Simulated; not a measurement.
# Ir(100) / 3 layers LiF / Ir(100): current against voltage, part 2 of 2

Wanted: I(V), the biased transmission and the potential profile of Ir(100) / 3 layers LiF / Ir(100).

unnamed code; plane-wave DFT, PBE+D3(BJ), PAW files; relaxation of a short slab with its lowest layers held; PAW set soft_1 (the session's first sound run).

So far. Step 2 (Relaxing the junction's middle): The largest force component on a free atom ends at 0.016 eV/Å, under the tolerance of 0.03, after 7 steps.

## 3. Current against voltage

Bulk layers are now laid under and over the relaxed middle, so that the leads repeat exactly. The density is solved on a 7×7 mesh with one point along the slab's normal, since vacuum closes the cell; the transmission takes a finer 20×20 mesh, because tunnelling weighs small parts of the zone. The current is taken at 300 K, and the energy step of 0.036 eV resolves that Fermi function; the density is filled with the wider smearing of 0.1 eV, which the coarser mesh needs. The outer part of each lead acts as a reservoir.

This step: plane-wave DFT, PBE, PAW files; density and current solved under bias between two reservoirs (Landauer), middle relaxed in a short slab, bulk layers laid on; PAW set soft_1.

System of this step: Ir(100) / 3 layers LiF / Ir(100). The cell holds 31 atoms: 25 Ir, 3 F and 3 Li. Its edges and angles: a = 2.715 Å, b = 2.715 Å, c = 67.582 Å, α = 90.0°, β = 90.0°, γ = 90.0°. It derives from LiF and Ir. Regions: left lead, 13 atoms (13 Ir); barrier, 6 atoms (3 F and 3 Li); right lead, 12 atoms (12 Ir). Vacuum lies along c.

The input, input.yaml:

```yaml
crystal:
  lattice:
    - [2.7148657757, 0.0, 0.0]
    - [0.0, 2.7148657757, 0.0]
    - [0.0, 0.0, 67.5824289019]
  atoms:
    - { symbol: Ir, position: [0.0, 0.0, 0.1035772184] }
    - { symbol: Ir, position: [0.5, 0.5, 0.1319825307] }
    - { symbol: Ir, position: [0.0, 0.0, 0.1603878431] }
    - { symbol: Ir, position: [0.5, 0.5, 0.1887931554] }
    - { symbol: Ir, position: [0.0, 0.0, 0.2171984677] }
    - { symbol: Ir, position: [0.5, 0.5, 0.24560378] }
    - { symbol: Ir, position: [0.0, 0.0, 0.2740090923] }
    - { symbol: Ir, position: [0.5, 0.5, 0.3024144046] }
    - { symbol: Ir, position: [0.0, 0.0, 0.3308197169] }
    - { symbol: Ir, position: [0.5, 0.5, 0.3592250293] }
    - { symbol: Ir, position: [0.0, 0.0, 0.3876303416] }
    - { symbol: Ir, position: [0.5, 0.5, 0.4162905578] }
    - { symbol: Ir, position: [0.0, 0.0, 0.4436247321] }
    - { symbol: F, position: [0.0, 0.0, 0.4837799771] }
    - { symbol: Li, position: [0.5, 0.5, 0.4832577552] }
    - { symbol: F, position: [0.5, 0.5, 0.5142631145] }
    - { symbol: Li, position: [0.0, 0.0, 0.5142325197] }
    - { symbol: F, position: [0.0, 0.0, 0.5447224214] }
    - { symbol: Li, position: [0.5, 0.5, 0.5451820917] }
    - { symbol: Ir, position: [0.0, 0.0, 0.5850996297] }
    - { symbol: Ir, position: [0.5, 0.5, 0.6123696584] }
    - { symbol: Ir, position: [0.0, 0.0, 0.6407749707] }
    - { symbol: Ir, position: [0.5, 0.5, 0.6691802831] }
    - { symbol: Ir, position: [0.0, 0.0, 0.6975855954] }
    - { symbol: Ir, position: [0.5, 0.5, 0.7259909077] }
    - { symbol: Ir, position: [0.0, 0.0, 0.75439622] }
    - { symbol: Ir, position: [0.5, 0.5, 0.7828015323] }
    - { symbol: Ir, position: [0.0, 0.0, 0.8112068446] }
    - { symbol: Ir, position: [0.5, 0.5, 0.8396121569] }
    - { symbol: Ir, position: [0.0, 0.0, 0.8680174693] }
    - { symbol: Ir, position: [0.5, 0.5, 0.8964227816] }
kpoints:
  mp_grid: { grid: [7, 7, 1] }
hamiltonian:
  xc: pbe
  pseudopotentials: { kind: paw, paw: { folder: soft_1 } }
scf:
  occupations: { method: fermi_dirac, width: 0.1 }
  max_iter: 80
output:
  current_voltage:
    leads: [[4, 6], [25, 27]]
    bias: [0.25, 0.5, 1.0]
    kmesh: [20, 20]
    de: 0.036
    electrode_ends: [12, 19]
  write_potential: true
  write_density: true
  volumetric_format: npy
  elf: true
```

Launch:

```
$ dft run input.yaml --threads 4 --pin off --max-ram 15360MiB --backend cpu --events-out ev --progress --plain --runs-dir out
```

Numbers of over 12 decimals in the logs are rounded to 6 here.

The log of the run:

```text
[...]
Crystal: 31 atoms, lattice volume = 498.116 Å³
Basis set: ecut = 420 eV, 9925 PW (Γ)
Bands: 273, of which v1, the nominal top of the filled ones, is band 228 counted from 1 (227 counted from 0)
Symmetry: 8 space group operations
[...]
k-points: 10 of 49
[...]
SCF iter   1: F=—  HF=-301469.720323 eV  |F-HF|=—  |Δ(HF+E_count)|=         —  Δρ=5.85e-2  dr2=1.07e2  ethr=3.10e-3  ⟨swp⟩=7.1  Hψ=10577  notcnv=0  defer=40
[...]
SCF iter  11: F=-301464.526002 eV  HF=-301464.526002 eV  |F-HF|=1.34e-8  |Δ(HF+E_count)|=   8.13e-8  Δρ=2.36e-6  dr2=5.11e-8  ethr=2.20e-11  ⟨swp⟩=13.9  Hψ=11101  notcnv=0
SCF 1 converged in 11 iterations: F = -301464.526002 eV  dr2 = 5.11e-8
[...]
bias +0 V, iteration  1: dr2 1.24e-1 eV, mean Fermi level 17.6858 eV
bias +0 V, iteration  2: dr2 4.63e-3 eV, mean Fermi level 17.6895 eV
bias +0 V, iteration  3: dr2 3.39e-4 eV, mean Fermi level 17.6873 eV
bias +0 V, iteration  4: dr2 2.88e-5 eV, mean Fermi level 17.6876 eV
bias +0 V, iteration  5: dr2 4.12e-6 eV, mean Fermi level 17.6879 eV
bias +0 V, iteration  6: dr2 1.72e-7 eV, mean Fermi level 17.6879 eV
bias +0 V, iteration  7: dr2 1.46e-8 eV, mean Fermi level 17.6879 eV
bias +0.25 V, iteration  1: dr2 1.77e2 eV, mean Fermi level 17.6832 eV
bias +0.25 V, iteration  2: dr2 3.50e1 eV, mean Fermi level 17.6857 eV
bias +0.25 V, iteration  3: dr2 2.38e-1 eV, mean Fermi level 17.6843 eV
bias +0.25 V, iteration  4: dr2 2.64e-3 eV, mean Fermi level 17.6845 eV
bias +0.25 V, iteration  5: dr2 1.08e-4 eV, mean Fermi level 17.6845 eV
bias +0.25 V, iteration  6: dr2 2.77e-5 eV, mean Fermi level 17.6845 eV
bias +0.25 V, iteration  7: dr2 4.51e-6 eV, mean Fermi level 17.6844 eV
bias +0.25 V, iteration  8: dr2 3.50e-7 eV, mean Fermi level 17.6844 eV
bias +0.25 V, iteration  9: dr2 3.95e-8 eV, mean Fermi level 17.6844 eV
bias +0.5 V, iteration  1: dr2 2.08e-5 eV, mean Fermi level 17.6807 eV
bias +0.5 V, iteration  2: dr2 4.14e-6 eV, mean Fermi level 17.6810 eV
bias +0.5 V, iteration  3: dr2 2.42e-6 eV, mean Fermi level 17.6811 eV
bias +0.5 V, iteration  4: dr2 1.23e-7 eV, mean Fermi level 17.6811 eV
bias +0.5 V, iteration  5: dr2 4.50e-8 eV, mean Fermi level 17.6811 eV
bias +1 V, iteration  1: dr2 2.47e-4 eV, mean Fermi level 17.6740 eV
bias +1 V, iteration  2: dr2 2.09e-5 eV, mean Fermi level 17.6737 eV
bias +1 V, iteration  3: dr2 1.13e-5 eV, mean Fermi level 17.6735 eV
bias +1 V, iteration  4: dr2 3.68e-6 eV, mean Fermi level 17.6734 eV
bias +1 V, iteration  5: dr2 1.17e-6 eV, mean Fermi level 17.6733 eV
bias +1 V, iteration  6: dr2 1.10e-7 eV, mean Fermi level 17.6733 eV
bias +1 V, iteration  7: dr2 2.90e-8 eV, mean Fermi level 17.6733 eV
transmission: 357 of 3564 steps passed
transmission: 716 of 3564 steps passed
[...]
transmission: 3564 of 3564 steps passed
[...]
SCF converged after 11 iterations
Free energy (F): -301464.526002 eV
[...]
Internal energy: -301463.804863 eV  (E = F + TS)
E sigma→0 (E₀):  -301464.165432 eV
Entropy (-TS):   -0.721138 eV (-23.263 meV/atom)
Fermi energy:    17.687674 eV
[...]
--- Band table (eV; the first three rows and the last of 10) ---
  k-point 0: bands = [... 224 lower, 17.0976, 17.1681, 17.1919, 17.3127, 17.3127, 17.3402, 17.3848, 17.4679, ... 41 higher]
  k-point 1: bands = [... 224 lower, 16.7242, 16.8176, 16.8215, 16.8955, 16.9693, 17.0506, 17.1187, 17.1685, ... 41 higher]
  k-point 2: bands = [... 224 lower, 17.0699, 17.1209, 17.1338, 17.1939, 17.2509, 17.2533, 17.2735, 17.3025, ... 41 higher]
  k-point 9: bands = [... 224 lower, 18.6859, 18.6869, 18.6891, 18.6978, 18.6987, 18.7107, 18.7247, 18.7415, ... 41 higher]
--- Current–voltage curve ---
  leads      : [4, 6] from 7.00 to 26.20 and [25, 27] from 41.39 to 60.58 Å, reservoirs outside 19.22 and 48.37
  electrodes : end at 29.98 and 39.54 Å
  density    : 312 bands, filled at a thermal energy of 1.000e-1 eV; current at 300 K
  bias (V)   current (A)   every other point   every other energy   edges, levels   drop (V)   electrons moved   misfit (meV)   iterations
        +0      0.0000e0            0.0000e0             0.0000e0        0.0000e0     +0.000            0.00e0           28.9   7
     +0.25     9.4432e-9           1.2195e-8            9.4316e-9       1.1478e-9     +0.249           1.36e-3           28.6   9
      +0.5     1.5379e-8           1.6560e-8            1.5396e-8      4.9112e-10     +0.497           2.71e-3           28.8   5
        +1     1.9336e-8           1.8865e-8            1.9319e-8      6.0590e-10     +0.995           5.38e-3           29.3   7
  At 0 V the conductance is 7.4773e-8 S, 1.0145e12 S/m².
```

Run time: 25 min. Hardware: 4 threads of Arm Neoverse V1, shared host; peak memory 4.1 GiB; 76 min of CPU time.

In the SCF lines HF is the Harris–Foulkes energy and dr2 the Hartree energy of the density residual, in eV; the loop may stop once dr2 is under the threshold and the program's other checks hold. Hψ counts applications of the Hamiltonian.

This run has no spin polarisation although its electron count is odd.

Numbers from this step:

* free energy: -301464.5260 eV
* energy at zero smearing: -301464.1654 eV
* Fermi energy: 17.69 eV
* conductance at 0 V: 1.01e12 S/m²
* conductance at 0 V per cell: 9.65e-4 G₀
* current at 0.25 V: 9.44e-9 A
* voltage drop at 0.25 V: 0.2487 V
* current at 0.5 V: 1.54e-8 A
* voltage drop at 0.5 V: 0.4973 V
* current at 1 V: 1.93e-8 A
* voltage drop at 1 V: 0.9949 V
* cell area: 7.370 Å²
* I/V at the lowest positive bias, per cell: 4.88e-4 G₀

Cell area 7.370 Å². Table of current through one cell, I by bias:

| bias (V) | current through one cell, I (nA) |
| --- | --- |
| 0.000 | 0 |
| 0.250 | 9.44 |
| 0.500 | 15.4 |
| 1.000 | 19.3 |

Curves for up to five of the biases; the window between the two Fermi levels is ±V/2. The transmission per spin, zone mean by energy, zero at the mean Fermi level; read off at these points:

| energy (eV) | 0 V | 0.25 V | 0.5 V | 1 V |
| --- | --- | --- | --- | --- |
| -0.792 | - | - | - | 2.2e-4 |
| -0.720 | - | - | - | 3.5e-4 |
| -0.648 | - | - | - | 3.6e-4 |
| -0.612 | - | - | - | 3.0e-4 |
| -0.540 | - | - | 2.5e-4 | 4.4e-4 |
| -0.468 | - | - | 2.8e-4 | 1.9e-4 |
| -0.396 | - | 5.1e-4 | 2.8e-4 | 1.5e-4 |
| -0.360 | - | 5.4e-4 | 3.0e-4 | 1.4e-4 |
| -0.288 | 7.5e-4 | 4.5e-4 | 3.4e-4 | 1.5e-4 |
| -0.216 | 0.00127 | 4.3e-4 | 3.2e-4 | 1.3e-4 |
| -0.180 | 0.00152 | 4.2e-4 | 3.4e-4 | 2.6e-4 |
| -0.144 | 0.00127 | 4.0e-4 | 3.9e-4 | 2.5e-4 |
| -0.108 | 6.5e-4 | 4.8e-4 | 3.9e-4 | 2.7e-4 |
| -0.036 | 7.6e-4 | 4.1e-4 | 4.1e-4 | 3.1e-4 |
| 0.000 | 6.3e-4 | 4.3e-4 | 4.4e-4 | 4.2e-4 |
| 0.036 | 5.1e-4 | 4.5e-4 | 4.3e-4 | 2.9e-4 |
| 0.072 | 6.6e-4 | 4.0e-4 | 4.0e-4 | 2.9e-4 |
| 0.108 | 6.0e-4 | 4.7e-4 | 5.6e-4 | 3.7e-4 |
| 0.144 | 5.6e-4 | 4.2e-4 | 4.4e-4 | 3.2e-4 |
| 0.180 | 0.00162 | 0.00219 | 4.4e-4 | 3.1e-4 |
| 0.216 | 6.1e-4 | 4.2e-4 | 3.2e-4 | 2.7e-4 |
| 0.288 | 4.6e-4 | 3.9e-4 | 2.9e-4 | 2.6e-4 |
| 0.360 | - | 4.1e-4 | 4.3e-4 | 2.8e-4 |
| 0.396 | - | 3.3e-4 | 3.3e-4 | 2.0e-4 |
| 0.468 | - | - | 3.2e-4 | 1.9e-4 |
| 0.540 | - | - | 2.4e-4 | 1.7e-4 |
| 0.612 | - | - | - | 1.8e-4 |
| 0.648 | - | - | - | 1.7e-4 |
| 0.720 | - | - | - | 1.5e-4 |
| 0.792 | - | - | - | 1.3e-4 |

Open channels of the leads at 0 V, zone mean against energy, zero at the Fermi level:

| energy (eV) | channels left | channels right |
| --- | --- | --- |
| -0.288 | 1.91 | 1.91 |
| -0.252 | 1.93 | 1.93 |
| -0.216 | 1.93 | 1.91 |
| -0.180 | 1.9 | 1.91 |
| -0.144 | 1.83 | 1.81 |
| -0.108 | 1.82 | 1.82 |
| -0.072 | 1.82 | 1.82 |
| -0.036 | 1.82 | 1.82 |
| 0.000 | 1.84 | 1.84 |
| 0.036 | 1.86 | 1.86 |
| 0.072 | 1.92 | 1.92 |
| 0.108 | 1.96 | 1.94 |
| 0.144 | 1.92 | 1.92 |
| 0.180 | 1.94 | 1.96 |
| 0.216 | 2.06 | 2.06 |
| 0.252 | 2.16 | 2.14 |
| 0.288 | 2.19 | 2.23 |

The Hartree potential energy less that at 0 V, planar mean by z:

| z (Å) | 0.25 V (eV) | 0.5 V (eV) | 1 V (eV) |
| --- | --- | --- | --- |
| 0 | -0.00464 | -0.0104 | -0.0142 |
| 2 | 0.0425 | 0.0840 | 0.172 |
| 4 | 0.0891 | 0.178 | 0.357 |
| 6 | 0.122 | 0.243 | 0.486 |
| 8 | 0.121 | 0.243 | 0.485 |
| 10 | 0.121 | 0.243 | 0.485 |
| 12 | 0.121 | 0.243 | 0.485 |
| 14 | 0.121 | 0.243 | 0.485 |
| 16 | 0.121 | 0.243 | 0.484 |
| 18 | 0.121 | 0.243 | 0.484 |
| 20 | 0.121 | 0.243 | 0.485 |
| 22 | 0.122 | 0.243 | 0.485 |
| 24 | 0.121 | 0.243 | 0.485 |
| 26 | 0.122 | 0.243 | 0.486 |
| 28 | 0.122 | 0.244 | 0.488 |
| 30 | 0.122 | 0.244 | 0.486 |
| 32 | 0.0917 | 0.183 | 0.365 |
| 34 | 0.0235 | 0.0468 | 0.0912 |
| 36 | -0.0539 | -0.108 | -0.218 |
| 38 | -0.114 | -0.228 | -0.457 |
| 40 | -0.128 | -0.257 | -0.514 |
| 42 | -0.129 | -0.257 | -0.515 |
| 44 | -0.128 | -0.257 | -0.515 |
| 46 | -0.128 | -0.256 | -0.513 |
| 48 | -0.127 | -0.254 | -0.510 |
| 50 | -0.127 | -0.254 | -0.510 |
| 52 | -0.128 | -0.255 | -0.511 |
| 54 | -0.128 | -0.256 | -0.513 |
| 56 | -0.129 | -0.257 | -0.515 |
| 58 | -0.128 | -0.256 | -0.515 |
| 60 | -0.128 | -0.256 | -0.514 |
| 62 | -0.127 | -0.254 | -0.503 |
| 64 | -0.0891 | -0.180 | -0.348 |
| 66 | -0.0420 | -0.0853 | -0.162 |

Valence density in the ca plane at fractional y = 0.000, with atoms of Ir and F and Li within 0.2 Å of it. It is the smooth field of the valence electrons, not physical close to the nuclei.

Ten even steps from '0' (0 e/Å³) to '9' (12 e/Å³), each cell a mean:
```
52000156200032000373000036630000002564100000
21000011000000000111000013310000001232000000
00000000000000000000000000000000000000000000
00000000000000000000000000000000000000000000
00000000000000000000000000000000000000000000
10000000000000000000000002200000000121000000
41000034100011000242000025520000001453100000
63000179300154000595000147741000003675100000
```
Columns run along c (16.0 Å, from fractional 0.45 to 0.68 of the cell), rows up along a (2.7 Å). Atoms in or near the plane, at fractional coordinates: F at (0.48, 0.00), Li at (0.51, 0.00), F at (0.54, 0.00), Ir at (0.59, 0.00), Ir at (0.64, 0.00).

ELF in the ca plane at fractional y = 0.000, with atoms of Ir and F and Li within 0.2 Å of it. It is the smooth field of the valence electrons, not physical close to the nuclei.

Ten even steps from '0' (0.15 × 1e-1) to '9' (9.52 × 1e-1), each cell a mean:
```
32112245555221124555531267787117811687772135
22222234543222223455421157875000100478851124
23333323332333332233321024541000000135420123
33333333333333332233431000000000000000000134
33333322322333332233331002220000000012210123
22222224442222222344321036763000000367741123
32212245554221223555531168786104401587872125
42112255455321124544641277577229921675772136
```
Columns run along c (16.0 Å, from fractional 0.35 to 0.58 of the cell), rows up along a (2.7 Å). Atoms in or near the plane, at fractional coordinates: Ir at (0.39, 0.00), Ir at (0.44, 0.00), F at (0.48, 0.00), Li at (0.51, 0.00), F at (0.54, 0.00).

Electrostatic potential energy in the ca plane at fractional y = 0.000, with atoms of Ir and F and Li within 0.2 Å of it. With pseudopotentials it is smooth inside the atoms' cores, unlike the true potential.

Values in eV, 5 rows by 16 columns, each cell a mean:
```
 12  18 -23 -36  16  16 -35 -22  19 -13  14  -3  14 -10  12   0
 16  17   6   2  17  17   2   8  21  18  20  17  20  19  21  15
 17  16  15  14  17  16  14  17  21  20  21  20  20  20  21  19
 15  18  -4 -12  17  17 -12  -3  20  11  19  12  18  12  19  10
 11  18 -29 -41  16  16 -41 -28  18 -22  11 -11  12 -18   8  -5
```
Columns run along c (16.0 Å, from fractional 0.35 to 0.58 of the cell; values clipped at the 3rd and 97th percentile), rows up along a (2.7 Å). Atoms in or near the plane, at fractional coordinates: Ir at (0.39, 0.00), Ir at (0.44, 0.00), F at (0.48, 0.00), Li at (0.51, 0.00), F at (0.54, 0.00).

The biased cycles converged, and the potential of a lead differs from one period to the next by at most 29 meV, within some hundredths of an eV as wanted.

By hand: at 1 V the transmission averages 2.5e-4 per spin between −V/2 and V/2, so I ≈ G0 T V = 7.748×10⁻⁵ S × 2.5e-4 × 1 V = 1.9e-8 A, against 1.9e-8 A from the program's sum.

## 4. Differences of the sweep

This step: plane-wave DFT, PBE, PAW files; density and current solved under bias between two reservoirs (Landauer), differences of the sweep; PAW set soft_1.

Table of dI/dV by differences by bias:

| bias (V) | dI/dV by differences (G0 a cell) |
| --- | --- |
| 0.125 | 4.9e-4 |
| 0.375 | 3.1e-4 |
| 0.750 | 1.0e-4 |

## 5. What came out

* conductance at 0 V: 1.0e12 S/m²
* current density at 0.25 V: 1.28e11 A/m²
* current density at 0.5 V: 2.09e11 A/m²
* current density at 1 V: 2.62e11 A/m²
* voltage drop at 1 V: 0.995 V

**Reading.** The junction passes 2.6e11 A/m² at 1 V and has a conductance of 1.0e12 S/m² at 0 V. With 9.7e-4 G0 per surface cell the junction is in the tunnelling regime. 99.5 % of the bias falls between the cuts in the two leads at 1 V, the rest at the reservoirs. I/V changes by a factor of 0.51 from 0.25 to 1 V: the curve is sublinear. The conductance at 0 V is 2.0 times I/V at 0.25 V: the program adds narrow levels between its energy steps, which lift the value at 0 V over the thermal mean of the listed points, 6.4e-4, and weigh less under bias. On every other k-point the current differs by up to 29 % (at 0.25 V), so the mesh isn't converged. A semilocal functional makes the barrier's gap too small, which is expected to leave the current too high. Spin-orbit coupling is left out, which matters for Ir. The LiF is strained by -4.6 % in plane.

[Logs are printed without paths, hosts, clocks, repeated set-up lines and the standing remarks that a program may print on its own settings, such as how far it seeks lower states.]

[Hosts, paths, dates, database ids (printed as entryN), source tags and the programs' standing remarks are cut or masked in the printed files.]
